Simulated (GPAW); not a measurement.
# A Fe chain with one Au atom in line: converging a transmission, part 3 of 4

How do the numerical settings move the conductance of a Fe chain with one Au atom in line?

GPAW 26.7.0; GPAW LCAO, PAW setups; Landauer transmission from Green's functions with principal layers (ASE), zero bias.

So far, conductance (G₀): step 2 (the reference run) 1.43; step 6 (varying the broadening: eta = 0.05) 0.873; step 8 (varying the width of the vacuum box) 1.47; step 9 (width of the vacuum box, box 6 × 6 Å) 1.44; step 12 (varying the width of the vacuum box, box 13 × 13 Å) 1.43.

**14. Periods in a principal layer**

A principal layer must be long enough that orbitals couple only to the neighbouring layers.

This step: GPAW LCAO, PAW setups; Landauer transmission from Green's functions with principal layers (ASE), zero bias (GPAW 26.7.0).

Input file run.py:

```python
import json
import numpy as np
from ase import Atoms
from ase.transport.calculators import TransportCalculator
from gpaw import GPAW, FermiDirac
from gpaw.lcao.tools import get_lcao_hamiltonian
from scipy.linalg import eigh

# The junction with lead layers at both ends, along the third cell vector
device = Atoms(
    ['Fe', 'Fe', 'Fe', 'Fe', 'Fe', 'Au', 'Fe', 'Fe', 'Fe', 'Fe', 'Fe'],
    positions=[
        [4.50000, 4.50000, 1.13000],
        [4.50000, 4.50000, 3.39000],
        [4.50000, 4.50000, 5.65000],
        [4.50000, 4.50000, 7.91000],
        [4.50000, 4.50000, 10.17000],
        [4.50000, 4.50000, 12.53610],
        [4.50000, 4.50000, 14.90220],
        [4.50000, 4.50000, 17.16220],
        [4.50000, 4.50000, 19.42220],
        [4.50000, 4.50000, 21.68220],
        [4.50000, 4.50000, 23.94220]],
    cell=[[9.0, 0.0, 0.0], [0.0, 9.0, 0.0], [0.0, 0.0, 25.0722]],
    pbc=True,
    magmoms=[3.0, 3.0, 3.0, 3.0, 3.0, 0.0, 3.0, 3.0, 3.0, 3.0, 3.0])

# One principal layer of the lead: the first 1 atoms of the device
lead = Atoms(
    ['Fe'],
    positions=[
        [4.50000, 4.50000, 1.13000]],
    cell=[[9.0, 0.0, 0.0], [0.0, 9.0, 0.0], [0.0, 0.0, 2.26]],
    pbc=True,
    magmoms=[3.0])

settings = dict(mode='lcao', basis='szp(dzp)', xc='LDA', h=0.18,
                occupations=FermiDirac(0.1), maxiter=250,
                mixer=dict(beta=0.05, nmaxold=8, weight=100.0),
                convergence=dict(density=0.0001))
energies = np.arange(-2, 2 + 1e-9, 0.05)
eta = 0.0001
n1, n2 = 1, 1
# k and -k transmit alike, so half of the mesh across the current serves
mesh = [(i, j) for i in range(n1) for j in range(n2) if (i, j) <= (-i % n1, -j % n2)]
weights = np.array([1 if (i, j) == (-i % n1, -j % n2) else 2 for i, j in mesh]) / (n1 * n2)

# [... helper functions left out ...]
fermi_lead = ground_state(lead, (1, 1, 49), 'lead.txt')
fermi_device = ground_state(device, (1, 1, 3), 'device.txt')
# [... loop over the mesh left out, but for ...]
        # Shift the lead onto the potential of the device's first layer
        shift = ((H[:, 0, 0] - H0[:, 0, 0]) / S0[0, 0]).real.mean()
# [...]
kT = 8.617333e-5 * 200
bias = [0.1, 0.2, 0.5, 1.0, 1.5, 2.0]
# [... integrals and printing left out ...]
```

Command:

```
OMP_NUM_THREADS=1 OPENBLAS_NUM_THREADS=2 python run.py
```

The program printed:

```text
basis functions: device 99, principal layer 9
Fermi level: lead -0.5265 eV, device -0.8697 eV; lead shifted by 0.0382 eV
largest coupling past the next layer 5.16e-01 eV, largest misfit of the first layer 0.052 eV
  E-E_F (eV)   T up        T down      [channel counts left out]
    -2.000    2.5206e+00  9.4389e-01
    -1.950    2.4498e+00  9.6292e-01
    -1.900    2.3975e+00  9.7724e-01
    -1.850    2.3613e+00  9.8720e-01
    -1.800    2.3391e+00  9.9348e-01
    -1.750    2.3302e+00  9.9697e-01
    -1.700    2.3357e+00  9.9860e-01
    -1.650    2.3525e+00  9.9917e-01
    -1.600    2.3587e+00  9.9929e-01
    -1.550    2.3025e+00  9.9930e-01
    -1.500    2.1505e+00  9.9922e-01
    -1.450    1.9681e+00  9.9876e-01
    -1.400    1.8452e+00  9.9736e-01
    -1.350    1.7847e+00  9.9419e-01
    -1.300    1.7551e+00  9.8828e-01
    -1.250    1.7325e+00  9.7863e-01
[...]
1.650    8.9443e-01  1.1324e+00
     1.700    8.9864e-01  1.1210e+00
     1.750    9.0405e-01  1.1087e+00
     1.800    9.1057e-01  1.0994e+00
     1.850    9.1809e-01  1.0764e+00
     1.900    9.2646e-01  1.0393e+00
     1.950    9.3550e-01  9.9106e-01
     2.000    9.4499e-01  9.4167e-01
conductance at 200 K: 1.3445 G0 a cell; thermopower -2.227 uV/K
current from the zero-bias T(E) at 0.1 V: 10.408 uA
current from the zero-bias T(E) at 0.2 V: 20.763 uA
current from the zero-bias T(E) at 0.5 V: 51.365 uA
current from the zero-bias T(E) at 1.0 V: 96.965 uA
current from the zero-bias T(E) at 1.5 V: 138.69 uA
current from the zero-bias T(E) at 2.0 V: 179.25 uA
```

It took 50 s on 2 threads of Arm Neoverse V2, shared host; peak memory 1.4 GiB.

This step gave:

```yaml
conductance: 1.344 G₀
largest_coupling_past_the_next_principal_layer: 0.5159 eV
largest_misfit_of_the_first_principal_layer: 0.05249 eV
shift_that_aligns_the_lead: 0.03823 eV
basis_functions_of_a_principal_layer: 9
transmission_at_the_fermi_level_spin_up: 0.8919
transmission_at_the_fermi_level_spin_down: 1.801
```

Each spin. Table of transmission, zone mean by energy, zero at the Fermi level:

| energy (eV) | T, spin up | T, spin down |
| --- | --- | --- |
| -2.00 | 2.52 | 0.944 |
| -1.85 | 2.36 | 0.987 |
| -1.70 | 2.34 | 0.999 |
| -1.60 | 2.36 | 0.999 |
| -1.45 | 1.97 | 0.999 |
| -1.30 | 1.76 | 0.988 |
| -1.15 | 1.62 | 0.945 |
| -1.05 | 1.28 | 0.902 |
| -0.90 | 0.891 | 0.896 |
| -0.75 | 0.848 | 0.952 |
| -0.60 | 0.825 | 1.09 |
| -0.50 | 0.819 | 1.16 |
| -0.35 | 0.824 | 1.30 |
| -0.20 | 0.845 | 1.52 |
| -0.05 | 0.879 | 1.75 |
| 0.00 | 0.892 | 1.80 |
| 0.05 | 0.905 | 1.84 |
| 0.20 | 0.946 | 2.04 |
| 0.35 | 0.979 | 1.65 |
| 0.50 | 0.997 | 1.42 |
| 0.60 | 0.999 | 1.39 |
| 0.75 | 0.989 | 1.45 |
| 0.90 | 0.966 | 1.38 |
| 1.05 | 0.938 | 1.31 |
| 1.15 | 0.921 | 1.28 |
| 1.30 | 0.901 | 1.24 |
| 1.45 | 0.890 | 1.18 |
| 1.60 | 0.891 | 1.14 |
| 1.70 | 0.899 | 1.12 |
| 1.85 | 0.918 | 1.08 |
| 2.00 | 0.945 | 0.942 |

Not self-consistent under bias; the bias window is split evenly. Table of current through one cell, from the zero-bias transmission by bias:

```
bias (V)  current through one cell, from the zero-bias transmission (μA)
   0.100                                                            10.4
   0.200                                                            20.8
   0.500                                                            51.4
   1.000                                                            97.0
   1.500                                                             139
   2.000                                                             179
```

The conductance, 1.34 G₀, lies 6.0 % below that of the base run. Couplings past the next layer reach 0.52 eV, too large to drop without error; the matrix elements of the cell's first layer differ from the bulk lead's by up to 0.052 eV. That layer keeps its own values in the calculation, and only beyond it is the lead taken as perfect.

**15. Periods in a principal layer**

Edit run.py of step 14 so:

```diff
@@ -27,10 +27,11 @@
 
-# One principal layer of the lead: the first 1 atoms of the device
+# One principal layer of the lead: the first 2 atoms of the device
 lead = Atoms(
-    ['Fe'],
+    ['Fe', 'Fe'],
     positions=[
-        [4.50000, 4.50000, 1.13000]],
-    cell=[[9.0, 0.0, 0.0], [0.0, 9.0, 0.0], [0.0, 0.0, 2.26]],
+        [4.50000, 4.50000, 1.13000],
+        [4.50000, 4.50000, 3.39000]],
+    cell=[[9.0, 0.0, 0.0], [0.0, 9.0, 0.0], [0.0, 0.0, 4.52]],
     pbc=True,
-    magmoms=[3.0])
+    magmoms=[3.0, 3.0])
 
@@ -48,3 +49,3 @@
 # [... helper functions left out ...]
-fermi_lead = ground_state(lead, (1, 1, 49), 'lead.txt')
+fermi_lead = ground_state(lead, (1, 1, 25), 'lead.txt')
 fermi_device = ground_state(device, (1, 1, 3), 'device.txt')
```

The program printed:

```text
basis functions: device 99, principal layer 18
Fermi level: lead -0.5423 eV, device -0.8697 eV; lead shifted by 0.0257 eV
largest coupling past the next layer 1.19e-02 eV, largest misfit of the first layer 0.036 eV
  E-E_F (eV)   T up        T down      [channel counts left out]
    -2.000    2.6185e+00  8.6619e-01
    -1.950    2.5666e+00  8.6890e-01
    -1.900    2.5213e+00  8.7151e-01
    -1.850    2.4783e+00  8.7402e-01
    -1.800    2.4346e+00  8.7643e-01
    -1.750    2.3881e+00  8.7873e-01
    -1.700    2.3385e+00  8.8093e-01
    -1.650    2.2871e+00  8.8302e-01
    -1.600    2.2358e+00  8.8500e-01
    -1.550    2.1868e+00  8.8687e-01
    -1.500    2.1409e+00  8.8861e-01
    -1.450    2.0947e+00  8.9024e-01
    -1.400    2.0367e+00  8.9173e-01
    -1.350    1.9487e+00  8.9309e-01
    -1.300    1.8327e+00  8.9431e-01
    -1.250    1.7362e+00  8.9539e-01
[...]
1.650    9.7665e-01  1.1815e+00
     1.700    9.7695e-01  1.1757e+00
     1.750    9.7725e-01  1.1655e+00
     1.800    9.7755e-01  1.1477e+00
     1.850    9.7785e-01  1.1190e+00
     1.900    9.7815e-01  1.0780e+00
     1.950    9.7845e-01  1.0272e+00
     2.000    9.7875e-01  9.7429e-01
conductance at 200 K: 1.4265 G0 a cell; thermopower 0.02099 uV/K
current from the zero-bias T(E) at 0.1 V: 11.044 uA
current from the zero-bias T(E) at 0.2 V: 22.044 uA
current from the zero-bias T(E) at 0.5 V: 54.728 uA
current from the zero-bias T(E) at 1.0 V: 105.1 uA
current from the zero-bias T(E) at 1.5 V: 151.44 uA
current from the zero-bias T(E) at 2.0 V: 194.93 uA
```

It took 52 s on 2 threads; peak memory 1.5 GiB.

Numbers from this step:

```yaml
conductance: 1.426 G₀
largest_coupling_past_the_next_principal_layer: 0.01190 eV
largest_misfit_of_the_first_principal_layer: 0.03620 eV
shift_that_aligns_the_lead: 0.02568 eV
basis_functions_of_a_principal_layer: 18
transmission_at_the_fermi_level_spin_up: 0.9677
transmission_at_the_fermi_level_spin_down: 1.889
```

Each spin. Table of transmission, zone mean by energy, zero at the Fermi level:

```
energy (eV)  T, spin up  T, spin down
      -2.00        2.62         0.866
      -1.90        2.52         0.872
      -1.80        2.43         0.876
      -1.70        2.34         0.881
      -1.55        2.19         0.887
      -1.45        2.09         0.890
      -1.35        1.95         0.893
      -1.25        1.74         0.895
      -1.15        1.59         0.897
      -1.05        1.30         0.917
      -0.90       0.970          1.02
      -0.80       0.968          1.10
      -0.70       0.967          1.23
      -0.60       0.967          1.33
      -0.50       0.967          1.48
      -0.40       0.967          1.58
      -0.25       0.967          1.74
      -0.15       0.967          1.83
      -0.05       0.968          1.88
       0.00       0.968          1.89
       0.05       0.968          1.88
       0.15       0.968          1.89
       0.25       0.969          1.81
       0.40       0.969          1.62
       0.50       0.970          1.56
       0.60       0.970          1.53
       0.70       0.971          1.51
       0.80       0.972          1.50
       0.90       0.972          1.48
       1.05       0.973          1.33
       1.15       0.974          1.27
       1.25       0.974          1.24
       1.35       0.975          1.21
       1.45       0.975          1.20
       1.55       0.976          1.19
       1.70       0.977          1.18
       1.80       0.978          1.15
       1.90       0.978          1.08
       2.00       0.979         0.974
```

Not self-consistent under bias; the bias window is split evenly. Current through one cell, from the zero-bias transmission against bias:

```
bias (V)  current through one cell, from the zero-bias transmission (μA)
   0.100                                                            11.0
   0.200                                                            22.0
   0.500                                                            54.7
   1.000                                                             105
   1.500                                                             151
   2.000                                                             195
```

The conductance, 1.43 G₀, lies 0.3 % below that of the base run. Couplings past the next layer reach 0.012 eV, too large to drop without error; the matrix elements of the cell's first layer differ from the bulk lead's by up to 0.036 eV. That layer keeps its own values in the calculation, and only beyond it is the lead taken as perfect.

**16. Periods in a principal layer**

Edit run.py of step 15 so:

```diff
@@ -27,11 +27,13 @@
 
-# One principal layer of the lead: the first 2 atoms of the device
+# One principal layer of the lead: the first 4 atoms of the device
 lead = Atoms(
-    ['Fe', 'Fe'],
+    ['Fe', 'Fe', 'Fe', 'Fe'],
     positions=[
         [4.50000, 4.50000, 1.13000],
-        [4.50000, 4.50000, 3.39000]],
-    cell=[[9.0, 0.0, 0.0], [0.0, 9.0, 0.0], [0.0, 0.0, 4.52]],
+        [4.50000, 4.50000, 3.39000],
+        [4.50000, 4.50000, 5.65000],
+        [4.50000, 4.50000, 7.91000]],
+    cell=[[9.0, 0.0, 0.0], [0.0, 9.0, 0.0], [0.0, 0.0, 9.04]],
     pbc=True,
-    magmoms=[3.0, 3.0])
+    magmoms=[3.0, 3.0, 3.0, 3.0])
 
@@ -49,3 +51,3 @@
 # [... helper functions left out ...]
-fermi_lead = ground_state(lead, (1, 1, 25), 'lead.txt')
+fermi_lead = ground_state(lead, (1, 1, 13), 'lead.txt')
 fermi_device = ground_state(device, (1, 1, 3), 'device.txt')
```

The program printed:

```text
basis functions: device 99, principal layer 36
Fermi level: lead -0.5298 eV, device -0.8697 eV; lead shifted by 0.0358 eV
largest coupling past the next layer 1.11e-15 eV, largest misfit of the first layer 0.135 eV
  E-E_F (eV)   T up        T down      [channel counts left out]
    -2.000    2.6217e+00  8.6932e-01
    -1.950    2.5783e+00  8.7059e-01
    -1.900    2.5388e+00  8.7191e-01
[...]
1.950    9.7882e-01  1.0217e+00
     2.000    9.7899e-01  9.6777e-01
conductance at 200 K: 1.4311 G0 a cell; thermopower -0.03924 uV/K
current from the zero-bias T(E) at 0.1 V: 11.079 uA
current from the zero-bias T(E) at 0.2 V: 22.104 uA
current from the zero-bias T(E) at 0.5 V: 54.807 uA
current from the zero-bias T(E) at 1.0 V: 105.22 uA
current from the zero-bias T(E) at 1.5 V: 151.6 uA
current from the zero-bias T(E) at 2.0 V: 194.93 uA
```

Run time: 57 s. Hardware: 2 threads; peak memory 1.5 GiB.

The conductance equals that of the base run to 0.2 %. Couplings past the next layer reach 1.1e-15 eV, small enough to drop; the matrix elements of the cell's first layer differ from the bulk lead's by up to 0.14 eV. That layer keeps its own values in the calculation, and only beyond it is the lead taken as perfect.

**17. Convergence in the periods in a principal layer**

The runs and the base run on one axis.

This step: convergence of the conductance (GPAW 26.7.0).

Conductance against periods in a principal layer:

| periods in a principal layer | conductance (G₀) |
| --- | --- |
| 1.00 | 1.34 |
| 2.00 | 1.43 |
| 3.00 | 1.43 |
| 4.00 | 1.43 |

**18. Energy step: de = 0.2**

The thermal integrals interpolate T(E), so the step must resolve what lies within a few kT of the Fermi level.

This step: GPAW LCAO, PAW setups; Landauer transmission from Green's functions with principal layers (ASE), zero bias (GPAW 26.7.0).

Edit run.py of step 16 so:

```diff
@@ -27,5 +27,5 @@
 
-# One principal layer of the lead: the first 4 atoms of the device
+# One principal layer of the lead: the first 3 atoms of the device
 lead = Atoms(
-    ['Fe', 'Fe', 'Fe', 'Fe'],
+    ['Fe', 'Fe', 'Fe'],
     positions=[
@@ -33,7 +33,6 @@
         [4.50000, 4.50000, 3.39000],
-        [4.50000, 4.50000, 5.65000],
-        [4.50000, 4.50000, 7.91000]],
-    cell=[[9.0, 0.0, 0.0], [0.0, 9.0, 0.0], [0.0, 0.0, 9.04]],
+        [4.50000, 4.50000, 5.65000]],
+    cell=[[9.0, 0.0, 0.0], [0.0, 9.0, 0.0], [0.0, 0.0, 6.78]],
     pbc=True,
-    magmoms=[3.0, 3.0, 3.0, 3.0])
+    magmoms=[3.0, 3.0, 3.0])
 
@@ -43,3 +42,3 @@
                 convergence=dict(density=0.0001))
-energies = np.arange(-2, 2 + 1e-9, 0.05)
+energies = np.arange(-2, 2 + 1e-9, 0.2)
 eta = 0.0001
@@ -51,3 +50,3 @@
 # [... helper functions left out ...]
-fermi_lead = ground_state(lead, (1, 1, 13), 'lead.txt')
+fermi_lead = ground_state(lead, (1, 1, 17), 'lead.txt')
 fermi_device = ground_state(device, (1, 1, 3), 'device.txt')
```

The program printed:

```text
basis functions: device 99, principal layer 27
Fermi level: lead -0.5379 eV, device -0.8697 eV; lead shifted by 0.0288 eV
largest coupling past the next layer 3.94e-05 eV, largest misfit of the first layer 0.096 eV
  E-E_F (eV)   T up        T down      [channel counts left out]
    -2.000    2.6144e+00  8.6953e-01
    -1.800    2.4414e+00  8.7443e-01
    -1.600    2.2383e+00  8.7959e-01
    -1.400    2.0200e+00  8.8439e-01
    -1.200    1.6856e+00  8.8840e-01
    -1.000    1.1322e+00  9.1689e-01
    -0.800    9.6757e-01  1.0919e+00
    -0.600    9.6702e-01  1.3643e+00
    -0.400    9.6738e-01  1.5771e+00
    -0.200    9.6818e-01  1.7870e+00
    -0.000    9.6919e-01  1.8954e+00
     0.200    9.7030e-01  1.9788e+00
     0.400    9.7145e-01  1.6254e+00
     0.600    9.7259e-01  1.5277e+00
     0.800    9.7368e-01  1.4956e+00
     1.000    9.7472e-01  1.4318e+00
     1.200    9.7568e-01  1.2488e+00
     1.400    9.7656e-01  1.2047e+00
     1.600    9.7736e-01  1.1853e+00
     1.800    9.7809e-01  1.1502e+00
     2.000    9.7874e-01  9.7257e-01
conductance at 200 K: 1.4315 G0 a cell; thermopower -0.8302 uV/K
current from the zero-bias T(E) at 0.1 V: 11.088 uA
current from the zero-bias T(E) at 0.2 V: 22.166 uA
current from the zero-bias T(E) at 0.5 V: 55.143 uA
current from the zero-bias T(E) at 1.0 V: 105.85 uA
current from the zero-bias T(E) at 1.5 V: 152.26 uA
current from the zero-bias T(E) at 2.0 V: 195.94 uA
```

It took 56 s on 2 threads; peak memory 1.5 GiB.

Numbers from this step:

```
largest coupling past the next principal layer : 3.94e-5 eV
largest misfit of the first principal layer    : 0.09641 eV
shift that aligns the lead                     : 0.02883 eV
basis functions of a principal layer           : 27
transmission at the Fermi level, spin up       : 0.9692
transmission at the Fermi level, spin down     : 1.895
```

Each spin. The transmission, zone mean by energy, zero at the Fermi level:

```
energy (eV)  T, spin up  T, spin down
      -2.00        2.61         0.870
      -1.80        2.44         0.874
      -1.60        2.24         0.880
      -1.40        2.02         0.884
      -1.20        1.69         0.888
      -1.00        1.13         0.917
      -0.80       0.968          1.09
      -0.60       0.967          1.36
      -0.40       0.967          1.58
      -0.20       0.968          1.79
       0.00       0.969          1.90
       0.20       0.970          1.98
       0.40       0.971          1.63
       0.60       0.973          1.53
       0.80       0.974          1.50
       1.00       0.975          1.43
       1.20       0.976          1.25
       1.40       0.977          1.20
       1.60       0.977          1.19
       1.80       0.978          1.15
       2.00       0.979         0.973
```

Not self-consistent under bias; the bias window is split evenly. Table of current through one cell, from the zero-bias transmission by bias:

```csv
bias (V),"current through one cell, from the zero-bias transmission (μA)"
0.100,11.1
0.200,22.2
0.500,55.1
1.000,106
1.500,152
2.000,196
```

The conductance equals that of the base run to 0.2 %.

[end of part 3 of 4]

[Logs are printed without paths, hosts, clocks, repeated set-up lines and the standing remarks that a program may print on its own settings, such as how far it seeks lower states.]

[Hosts, paths, dates, database ids (printed as entryN), source tags and the programs' standing remarks are cut or masked in the printed files.]
